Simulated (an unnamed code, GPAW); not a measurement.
# Cutoff, mesh and smearing for a 6-layer slab of Ta(110), part 2 of 3

Aim: the settings at which the work function of a 6-layer slab of Ta(110) stops moving.

GPAW 26.7.0 and the unnamed code; unnamed-code plane waves; slab in vacuum with a dipole correction, relaxation (the session's first sound run).

So far, upper work function (eV): step 2 (relaxing the atoms) 4.73.

### Step 3. Plane waves, PBE

With the geometry fixed, the planar mean of the potential gives the vacuum level on each side.

This step: GPAW, PAW setups; slab in vacuum (GPAW 26.7.0).

run.py

```python
import json
import numpy as np
from ase import Atoms
from gpaw import GPAW, PW

slab = Atoms(
    ['Ta', 'Ta', 'Ta', 'Ta', 'Ta', 'Ta'],
    positions=[
        [0.00000, 0.00000, 8.00000],
        [2.34052, 0.00000, 10.34052],
        [0.00000, 0.00000, 12.68105],
        [2.34052, 0.00000, 15.04009],
        [0.00000, 0.00000, 17.39060],
        [2.34052, 0.00000, 19.64558]],
    cell=[[2.34052, -1.655, 0.0], [2.34052, 1.655, 0.0], [0.0, 0.0, 27.70262]],
    pbc=[True, True, False])

slab.calc = GPAW(mode=PW(400), xc='PBE', kpts={'size': (12, 12, 1), 'gamma': True},
                 occupations={'name': 'fermi-dirac', 'width': 0.1}, nbands='140%',
                 convergence={'density': 1e-05}, maxiter=200,
                 poissonsolver={'dipolelayer': 'xy'},
                 symmetry={'tolerance': 1e-3}, txt='slab.txt')
result = {}
energy = slab.get_potential_energy()
fermi = slab.calc.get_fermi_level()
v = slab.calc.get_electrostatic_potential().mean((0, 1)) - fermi
n = slab.calc.get_pseudo_density().mean((0, 1))
L = slab.cell[2, 2]
z = np.arange(len(v)) * L / len(v)
low, high = slab.positions[:, 2].min(), slab.positions[:, 2].max()
below, above = np.interp([low - 5.8, high + 5.8], z, v)
slopes = [np.interp(x, z, np.gradient(v, z)) for x in (low - 5.8, high + 5.8)]
eps = np.array([[slab.calc.get_eigenvalues(k, s) for k in range(len(slab.calc.get_ibz_k_points()))]
                for s in range(slab.calc.get_number_of_spins())]) - fermi
top, bottom = eps[eps < 0].max(), eps[eps > 0].min()
dipole = slab.get_dipole_moment()[2]
print(f'energy {energy:.4f} eV, Fermi level {fermi:.4f} eV, dipole {dipole:.5f} e A')
print(f'potential 5.8 A off the faces, from the Fermi level: lower {below:.4f} eV, upper {above:.4f} eV')
print(f'slope of the potential there: lower {slopes[0]:.5f}, upper {slopes[1]:.5f} eV/A')
print(f'nearest levels on the mesh: {top:.4f} and {bottom:.4f} eV')
print('magnetic moment', round(slab.get_magnetic_moment(), 3))
result.update(energy=energy, fermi=fermi, dipole=dipole, below=below, above=above, slopes=slopes, edges=[top, bottom],
              z=z.tolist(), v=v.tolist(), n=n.tolist(), positions=slab.positions.tolist(),
              forces=slab.get_forces(apply_constraint=False).tolist(), moments=slab.get_magnetic_moments().tolist())
json.dump(result, open('result.json', 'w'))
```

Command:

```bash
$ OMP_NUM_THREADS=1 OPENBLAS_NUM_THREADS=1 python run.py
```

Log:

```text
energy -56.8366 eV, Fermi level 3.7678 eV, dipole 0.00190 e A
potential 5.8 A off the faces, from the Fermi level: lower 4.7729 eV, upper 4.7258 eV
slope of the potential there: lower -0.00020, upper 0.00018 eV/A
nearest levels on the mesh: -0.0003 and 0.0233 eV
magnetic moment 0.0
```

This step gave:

```yaml
dipole_along_the_normal: 0.001904 e·Å
levels_nearest_the_fermi_level_on_the_mesh: -2.76e-4, 0.02335 eV from the Fermi level
upper_work_function: 4.726 eV
lower_work_function: 4.773 eV
```

The electrostatic potential energy of an electron (without an applied field's), less the Fermi level, planar mean oscillates, so the rows of the table below give means over windows of 2.33 Å about each position, cut where the curve ends. Its maxima inside the range that stand out by 2 % of the span (Å: eV): 9.2: -1.30, 11.5: -1.35, 13.9: -1.17, 16.2: -1.25, 18.5: -2.05. Its minima: 8.0: -25.4, 10.4: -25.1, 12.7: -25.1, 15.0: -25.2, 17.4: -25.2, 19.7: -25.3.

Electrostatic potential energy of an electron (without an applied field's), less the Fermi level, planar mean against z; means over each step:

z (Å), electrostatic potential energy of an electron (without an applied field's), less the Fermi level, planar mean (eV) and a bar from the least value:
```
     1.17        4.8 ##############################
     3.50        4.8 ##############################
     5.83        3.5 ############################
     8.16      -12.0 
    10.48      -11.8 
    12.82      -11.7 
    15.14      -11.7 
    17.48      -11.9 
    19.80      -11.8 
    22.13        4.1 #############################
    24.46        4.7 ##############################
    26.80        4.7 ##############################
```

The pseudo valence density, planar mean oscillates, so the rows of the table below give means over windows of 2.38 Å about each position, cut where the curve ends. Its maxima inside the range that stand out by 2 % of the span (Å: e/Å³): 8.0: 1.51, 10.4: 1.49, 12.8: 1.46, 14.9: 1.44, 17.3: 1.47, 19.7: 1.50. Its minima: 9.1: 0.282, 11.5: 0.275, 13.9: 0.268, 16.2: 0.271, 18.6: 0.311.

Table of pseudo valence density, planar mean by z; means over each step:

| z (Å) | pseudo valence density, planar mean (e/Å³) |
| --- | --- |
| 1.19 | 0 |
| 3.57 | 2.2e-4 |
| 5.95 | 0.0458 |
| 8.33 | 0.704 |
| 10.71 | 0.711 |
| 13.09 | 0.709 |
| 15.47 | 0.710 |
| 17.85 | 0.730 |
| 20.23 | 0.614 |
| 22.61 | 0.00626 |
| 24.99 | 2.4e-5 |

Force by atom:

| atom | x (eV/Å) | y (eV/Å) | z (eV/Å) | size |
| --- | --- | --- | --- | --- |
| Ta1 | 0.000 | 0.000 | 0.390 | 0.390 |
| Ta2 | 0.000 | 0.000 | -0.391 | 0.391 |
| Ta3 | 0.000 | 0.000 | -0.012 | 0.012 |
| Ta4 | 0.000 | 0.000 | -0.004 | 0.004 |
| Ta5 | 0.000 | 0.000 | -0.002 | 0.002 |
| Ta6 | 0.000 | 0.000 | 0.018 | 0.018 |

The potential is flat to 2.0e-4 eV/Å where it is read, so the vacuum is wide enough. The geometry is the other program's minimum; here the largest force on a free atom is 0.018 eV/Å.

### Step 4. Cutoff 200

The cutoff limits how sharply the smooth valence waves can vary, which tells mostly near the atoms.

Changes to run.py since step 3:

```diff
@@ -17,3 +17,3 @@
 
-slab.calc = GPAW(mode=PW(400), xc='PBE', kpts={'size': (12, 12, 1), 'gamma': True},
+slab.calc = GPAW(mode=PW(200), xc='PBE', kpts={'size': (12, 12, 1), 'gamma': True},
                  occupations={'name': 'fermi-dirac', 'width': 0.1}, nbands='140%',
```

Log:

```text
energy -54.4493 eV, Fermi level 3.7829 eV, dipole 0.00202 e A
potential 5.8 A off the faces, from the Fermi level: lower 4.7851 eV, upper 4.7396 eV
slope of the potential there: lower -0.00042, upper 0.00091 eV/A
nearest levels on the mesh: -0.0024 and 0.0226 eV
magnetic moment 0.0
```

The run finished. A setting was moved off its sound value on purpose, so it serves as a test and not as the result.

The fault put into the input: a cutoff under that of the base run: the energy of the cell lies 2.4 eV from the base value (ecut = 200).

Side by side:

| quantity | this run | sound run | difference |
| --- | --- | --- | --- |
| upper work function (eV) | 4.7396 | 4.7258 | 0.0138 |
| lower work function (eV) | 4.7851 | 4.7729 | 0.0122 |

### Step 5. Cutoff 300

The cutoff limits how sharply the smooth valence waves can vary, which tells mostly near the atoms.

Changes to run.py since step 4:

```diff
@@ -17,3 +17,3 @@
 
-slab.calc = GPAW(mode=PW(200), xc='PBE', kpts={'size': (12, 12, 1), 'gamma': True},
+slab.calc = GPAW(mode=PW(300), xc='PBE', kpts={'size': (12, 12, 1), 'gamma': True},
                  occupations={'name': 'fermi-dirac', 'width': 0.1}, nbands='140%',
```

Log:

```text
energy -56.4731 eV, Fermi level 3.7707 eV, dipole 0.00190 e A
potential 5.8 A off the faces, from the Fermi level: lower 4.7769 eV, upper 4.7298 eV
slope of the potential there: lower -0.00031, upper 0.00030 eV/A
nearest levels on the mesh: -0.0020 and 0.0224 eV
magnetic moment 0.0
```

The run finished. A setting was moved off its sound value on purpose, so it serves as a test and not as the result.

The fault put into the input: a cutoff under that of the base run: the energy of the cell lies 0.36 eV from the base value (ecut = 300).

Side by side:

| quantity | this run | sound run | difference |
| --- | --- | --- | --- |
| upper work function (eV) | 4.7298 | 4.7258 | 0.00401 |
| lower work function (eV) | 4.7769 | 4.7729 | 0.00396 |

### Step 6. Cutoff 700: ecut = 700

The cutoff limits how sharply the smooth valence waves can vary, which tells mostly near the atoms.

Changes to run.py since step 5:

```diff
@@ -17,3 +17,3 @@
 
-slab.calc = GPAW(mode=PW(300), xc='PBE', kpts={'size': (12, 12, 1), 'gamma': True},
+slab.calc = GPAW(mode=PW(700), xc='PBE', kpts={'size': (12, 12, 1), 'gamma': True},
                  occupations={'name': 'fermi-dirac', 'width': 0.1}, nbands='140%',
```

Log:

```text
energy -56.8910 eV, Fermi level 3.7677 eV, dipole 0.00189 e A
potential 5.8 A off the faces, from the Fermi level: lower 4.7727 eV, upper 4.7259 eV
slope of the potential there: lower -0.00019, upper 0.00018 eV/A
nearest levels on the mesh: -0.0004 and 0.0233 eV
magnetic moment 0.0
```

This step gave:

| Property | Result |
| --- | --- |
| dipole along the normal | 0.001895 e·Å |
| levels nearest the Fermi level on the mesh | -4.11e-4, 0.02328 eV from the Fermi level |

The electrostatic potential energy of an electron (without an applied field's), less the Fermi level, planar mean oscillates, so the rows of the table below give means over windows of 2.33 Å about each position, cut where the curve ends. Its maxima inside the range that stand out by 2 % of the span (Å: eV): 9.2: -1.29, 11.5: -1.34, 13.9: -1.17, 16.2: -1.25, 18.4: -2.20. Its minima: 8.1: -25.0, 10.4: -25.2, 12.7: -25.2, 15.0: -25.2, 17.3: -25.0, 19.7: -25.2.

Table of electrostatic potential energy of an electron (without an applied field's), less the Fermi level, planar mean by z; means over each step:

z (Å), electrostatic potential energy of an electron (without an applied field's), less the Fermi level, planar mean (eV) and a bar from the least value:
```
     1.17        4.8 ##############################
     3.50        4.8 ##############################
     5.83        3.5 ############################
     8.16      -12.0 
    10.48      -11.8 
    12.82      -11.7 
    15.14      -11.7 
    17.48      -11.9 
    19.80      -11.8 
    22.13        4.1 #############################
    24.46        4.7 ##############################
    26.80        4.7 ##############################
```

The pseudo valence density, planar mean oscillates, so the rows of the table below give means over windows of 2.37 Å about each position, cut where the curve ends. Its maxima inside the range that stand out by 2 % of the span (Å: e/Å³): 8.1: 1.48, 10.3: 1.49, 12.7: 1.51, 15.0: 1.51, 17.4: 1.50, 19.6: 1.51. Its minima: 9.2: 0.278, 11.6: 0.275, 13.9: 0.271, 16.1: 0.274, 18.5: 0.304.

Pseudo valence density, planar mean against z; means over each step:

z (Å), pseudo valence density, planar mean (e/Å³) and a bar:
```
     1.19       0.00 
     3.56       0.00 
     5.93       0.04 ##
     8.29       0.70 #############################
    10.67       0.71 #############################
    13.04       0.71 #############################
    15.41       0.71 #############################
    17.77       0.73 ##############################
    20.14       0.63 ##########################
    22.52       0.01 
    24.89       0.00
```

Force by atom:

| atom | x (eV/Å) | y (eV/Å) | z (eV/Å) | size |
| --- | --- | --- | --- | --- |
| Ta1 | 0.000 | 0.000 | 0.391 | 0.391 |
| Ta2 | 0.000 | 0.000 | -0.390 | 0.390 |
| Ta3 | 0.000 | 0.000 | -0.011 | 0.011 |
| Ta4 | 0.000 | 0.000 | -0.004 | 0.004 |
| Ta5 | 0.000 | 0.000 | -0.001 | 0.001 |
| Ta6 | 0.000 | 0.000 | 0.017 | 0.017 |

The upper face's work function is 4.726 eV, against 4.726 eV in the first plane-wave PBE run at this geometry.

### Step 7. K mesh 4×4

The mesh in the plane samples the bands: a metal's Fermi level needs it dense, and band edges must lie on it.

Changes to run.py since step 6:

```diff
@@ -17,3 +17,3 @@
 
-slab.calc = GPAW(mode=PW(700), xc='PBE', kpts={'size': (12, 12, 1), 'gamma': True},
+slab.calc = GPAW(mode=PW(400), xc='PBE', kpts={'size': (4, 4, 1), 'gamma': True},
                  occupations={'name': 'fermi-dirac', 'width': 0.1}, nbands='140%',
```

Log:

```text
energy -56.8877 eV, Fermi level 3.7189 eV, dipole 0.00084 e A
potential 5.8 A off the faces, from the Fermi level: lower 4.8707 eV, upper 4.8484 eV
slope of the potential there: lower -0.00019, upper 0.00017 eV/A
nearest levels on the mesh: -0.0042 and 0.0639 eV
magnetic moment 0.0
```

The run finished with changed settings (kpts = [4, 4]); it serves as a test.

The two runs compared:

| quantity | this run | sound run | difference |
| --- | --- | --- | --- |
| upper work function (eV) | 4.8484 | 4.7258 | 0.123 |
| lower work function (eV) | 4.8707 | 4.7729 | 0.0978 |

One result that differs is the upper work function, 4.85 eV against 4.73 eV.

### Step 8. K mesh 7×7

The mesh in the plane samples the bands: a metal's Fermi level needs it dense, and band edges must lie on it.

Changes to run.py since step 7:

```diff
@@ -17,3 +17,3 @@
 
-slab.calc = GPAW(mode=PW(400), xc='PBE', kpts={'size': (4, 4, 1), 'gamma': True},
+slab.calc = GPAW(mode=PW(400), xc='PBE', kpts={'size': (7, 7, 1), 'gamma': True},
                  occupations={'name': 'fermi-dirac', 'width': 0.1}, nbands='140%',
```

Log:

```text
energy -56.8988 eV, Fermi level 3.7468 eV, dipole 0.00121 e A
potential 5.8 A off the faces, from the Fermi level: lower 4.7756 eV, upper 4.7446 eV
slope of the potential there: lower -0.00020, upper 0.00018 eV/A
nearest levels on the mesh: -0.0267 and 0.0385 eV
magnetic moment 0.0
```

The run finished with changed settings (kpts = [7, 7]); it serves as a test.

The two runs compared:

| quantity | this run | sound run | difference |
| --- | --- | --- | --- |
| upper work function (eV) | 4.7446 | 4.7258 | 0.0188 |
| lower work function (eV) | 4.7756 | 4.7729 | 0.00270 |

### Step 9. K mesh 18×18: kpts = [18, 18]

The mesh in the plane samples the bands: a metal's Fermi level needs it dense, and band edges must lie on it.

Changes to run.py since step 8:

```diff
@@ -17,3 +17,3 @@
 
-slab.calc = GPAW(mode=PW(400), xc='PBE', kpts={'size': (7, 7, 1), 'gamma': True},
+slab.calc = GPAW(mode=PW(400), xc='PBE', kpts={'size': (18, 18, 1), 'gamma': True},
                  occupations={'name': 'fermi-dirac', 'width': 0.1}, nbands='140%',
```

Log:

```text
energy -56.8470 eV, Fermi level 3.7677 eV, dipole 0.00181 e A
potential 5.8 A off the faces, from the Fermi level: lower 4.7732 eV, upper 4.7283 eV
slope of the potential there: lower -0.00020, upper 0.00018 eV/A
nearest levels on the mesh: -0.0017 and 0.0003 eV
magnetic moment 0.0
```

Numbers from this step:

- dipole along the normal: 0.001810 e·Å
- levels nearest the Fermi level on the mesh: -0.001665, 3.45e-4 eV from the Fermi level
- upper work function: 4.728 eV

The electrostatic potential energy of an electron (without an applied field's), less the Fermi level, planar mean oscillates, so the rows of the table below give means over windows of 2.33 Å about each position, cut where the curve ends. Its maxima inside the range that stand out by 2 % of the span (Å: eV): 9.2: -1.30, 11.5: -1.35, 13.9: -1.17, 16.2: -1.25, 18.5: -2.05. Its minima: 8.0: -25.4, 10.4: -25.1, 12.7: -25.2, 15.0: -25.2, 17.4: -25.2, 19.7: -25.3.

Electrostatic potential energy of an electron (without an applied field's), less the Fermi level, planar mean against z; means over each step:

z (Å), electrostatic potential energy of an electron (without an applied field's), less the Fermi level, planar mean (eV) and a bar from the least value:
```
     1.17        4.8 ##############################
     3.50        4.8 ##############################
     5.83        3.5 ############################
     8.16      -11.9 
    10.48      -11.8 
    12.82      -11.7 
    15.14      -11.7 
    17.48      -11.9 
    19.80      -11.8 
    22.13        4.1 #############################
    24.46        4.7 ##############################
    26.80        4.7 ##############################
```

The upper face's work function is 4.728 eV, against 4.726 eV in the first plane-wave PBE run at this geometry.

### Step 10. Scheme Fermi-Dirac, smearing 0.01

Smearing changes the occupations near the Fermi level, and with them the level itself. Smearing helps the SCF of a metal converge, but it blurs occupations at band edges near the Fermi level.

Changes to run.py since step 9:

```diff
@@ -17,4 +17,4 @@
 
-slab.calc = GPAW(mode=PW(400), xc='PBE', kpts={'size': (18, 18, 1), 'gamma': True},
-                 occupations={'name': 'fermi-dirac', 'width': 0.1}, nbands='140%',
+slab.calc = GPAW(mode=PW(400), xc='PBE', kpts={'size': (12, 12, 1), 'gamma': True},
+                 occupations={'name': 'fermi-dirac', 'width': 0.01}, nbands='140%',
                  convergence={'density': 1e-05}, maxiter=200,
```

Log:

```text
energy -56.8407 eV, Fermi level 3.7645 eV, dipole 0.00307 e A
potential 5.8 A off the faces, from the Fermi level: lower 4.7839 eV, upper 4.7096 eV
slope of the potential there: lower -0.00020, upper 0.00018 eV/A
nearest levels on the mesh: -0.0021 and 0.0043 eV
magnetic moment 0.0
```

Numbers from this step:

```
dipole along the normal                    : 0.003068 e·Å
levels nearest the Fermi level on the mesh : -0.002109, 0.004258 eV from the Fermi level
upper work function                        : 4.710 eV
lower work function                        : 4.784 eV
```

The electrostatic potential energy of an electron (without an applied field's), less the Fermi level, planar mean oscillates, so the rows of the table below give means over windows of 2.33 Å about each position, cut where the curve ends. Its maxima inside the range that stand out by 2 % of the span (Å: eV): 9.2: -1.29, 11.5: -1.33, 13.9: -1.16, 16.2: -1.24, 18.5: -2.04. Its minima: 8.0: -25.4, 10.4: -25.1, 12.7: -25.1, 15.0: -25.1, 17.4: -25.2, 19.7: -25.3.

The electrostatic potential energy of an electron (without an applied field's), less the Fermi level, planar mean by z; means over each step:

| z (Å) | electrostatic potential energy of an electron (without an applied field's), less the Fermi level, planar mean (eV) |
| --- | --- |
| 1.17 | 4.78 |
| 3.50 | 4.78 |
| 5.83 | 3.54 |
| 8.16 | -12.0 |
| 10.48 | -11.8 |
| 12.82 | -11.7 |
| 15.14 | -11.7 |
| 17.48 | -11.9 |
| 19.80 | -11.8 |
| 22.13 | 4.10 |
| 24.46 | 4.71 |
| 26.80 | 4.71 |

The upper face's work function is 4.710 eV, against 4.726 eV in the first plane-wave PBE run at this geometry.

[end of part 2 of 3]

[Logs are printed without paths, hosts, clocks, repeated set-up lines and the standing remarks that a program may print on its own settings, such as how far it seeks lower states.]

[Hosts, paths, dates, database ids (printed as entryN), source tags and the programs' standing remarks are cut or masked in the printed files.]
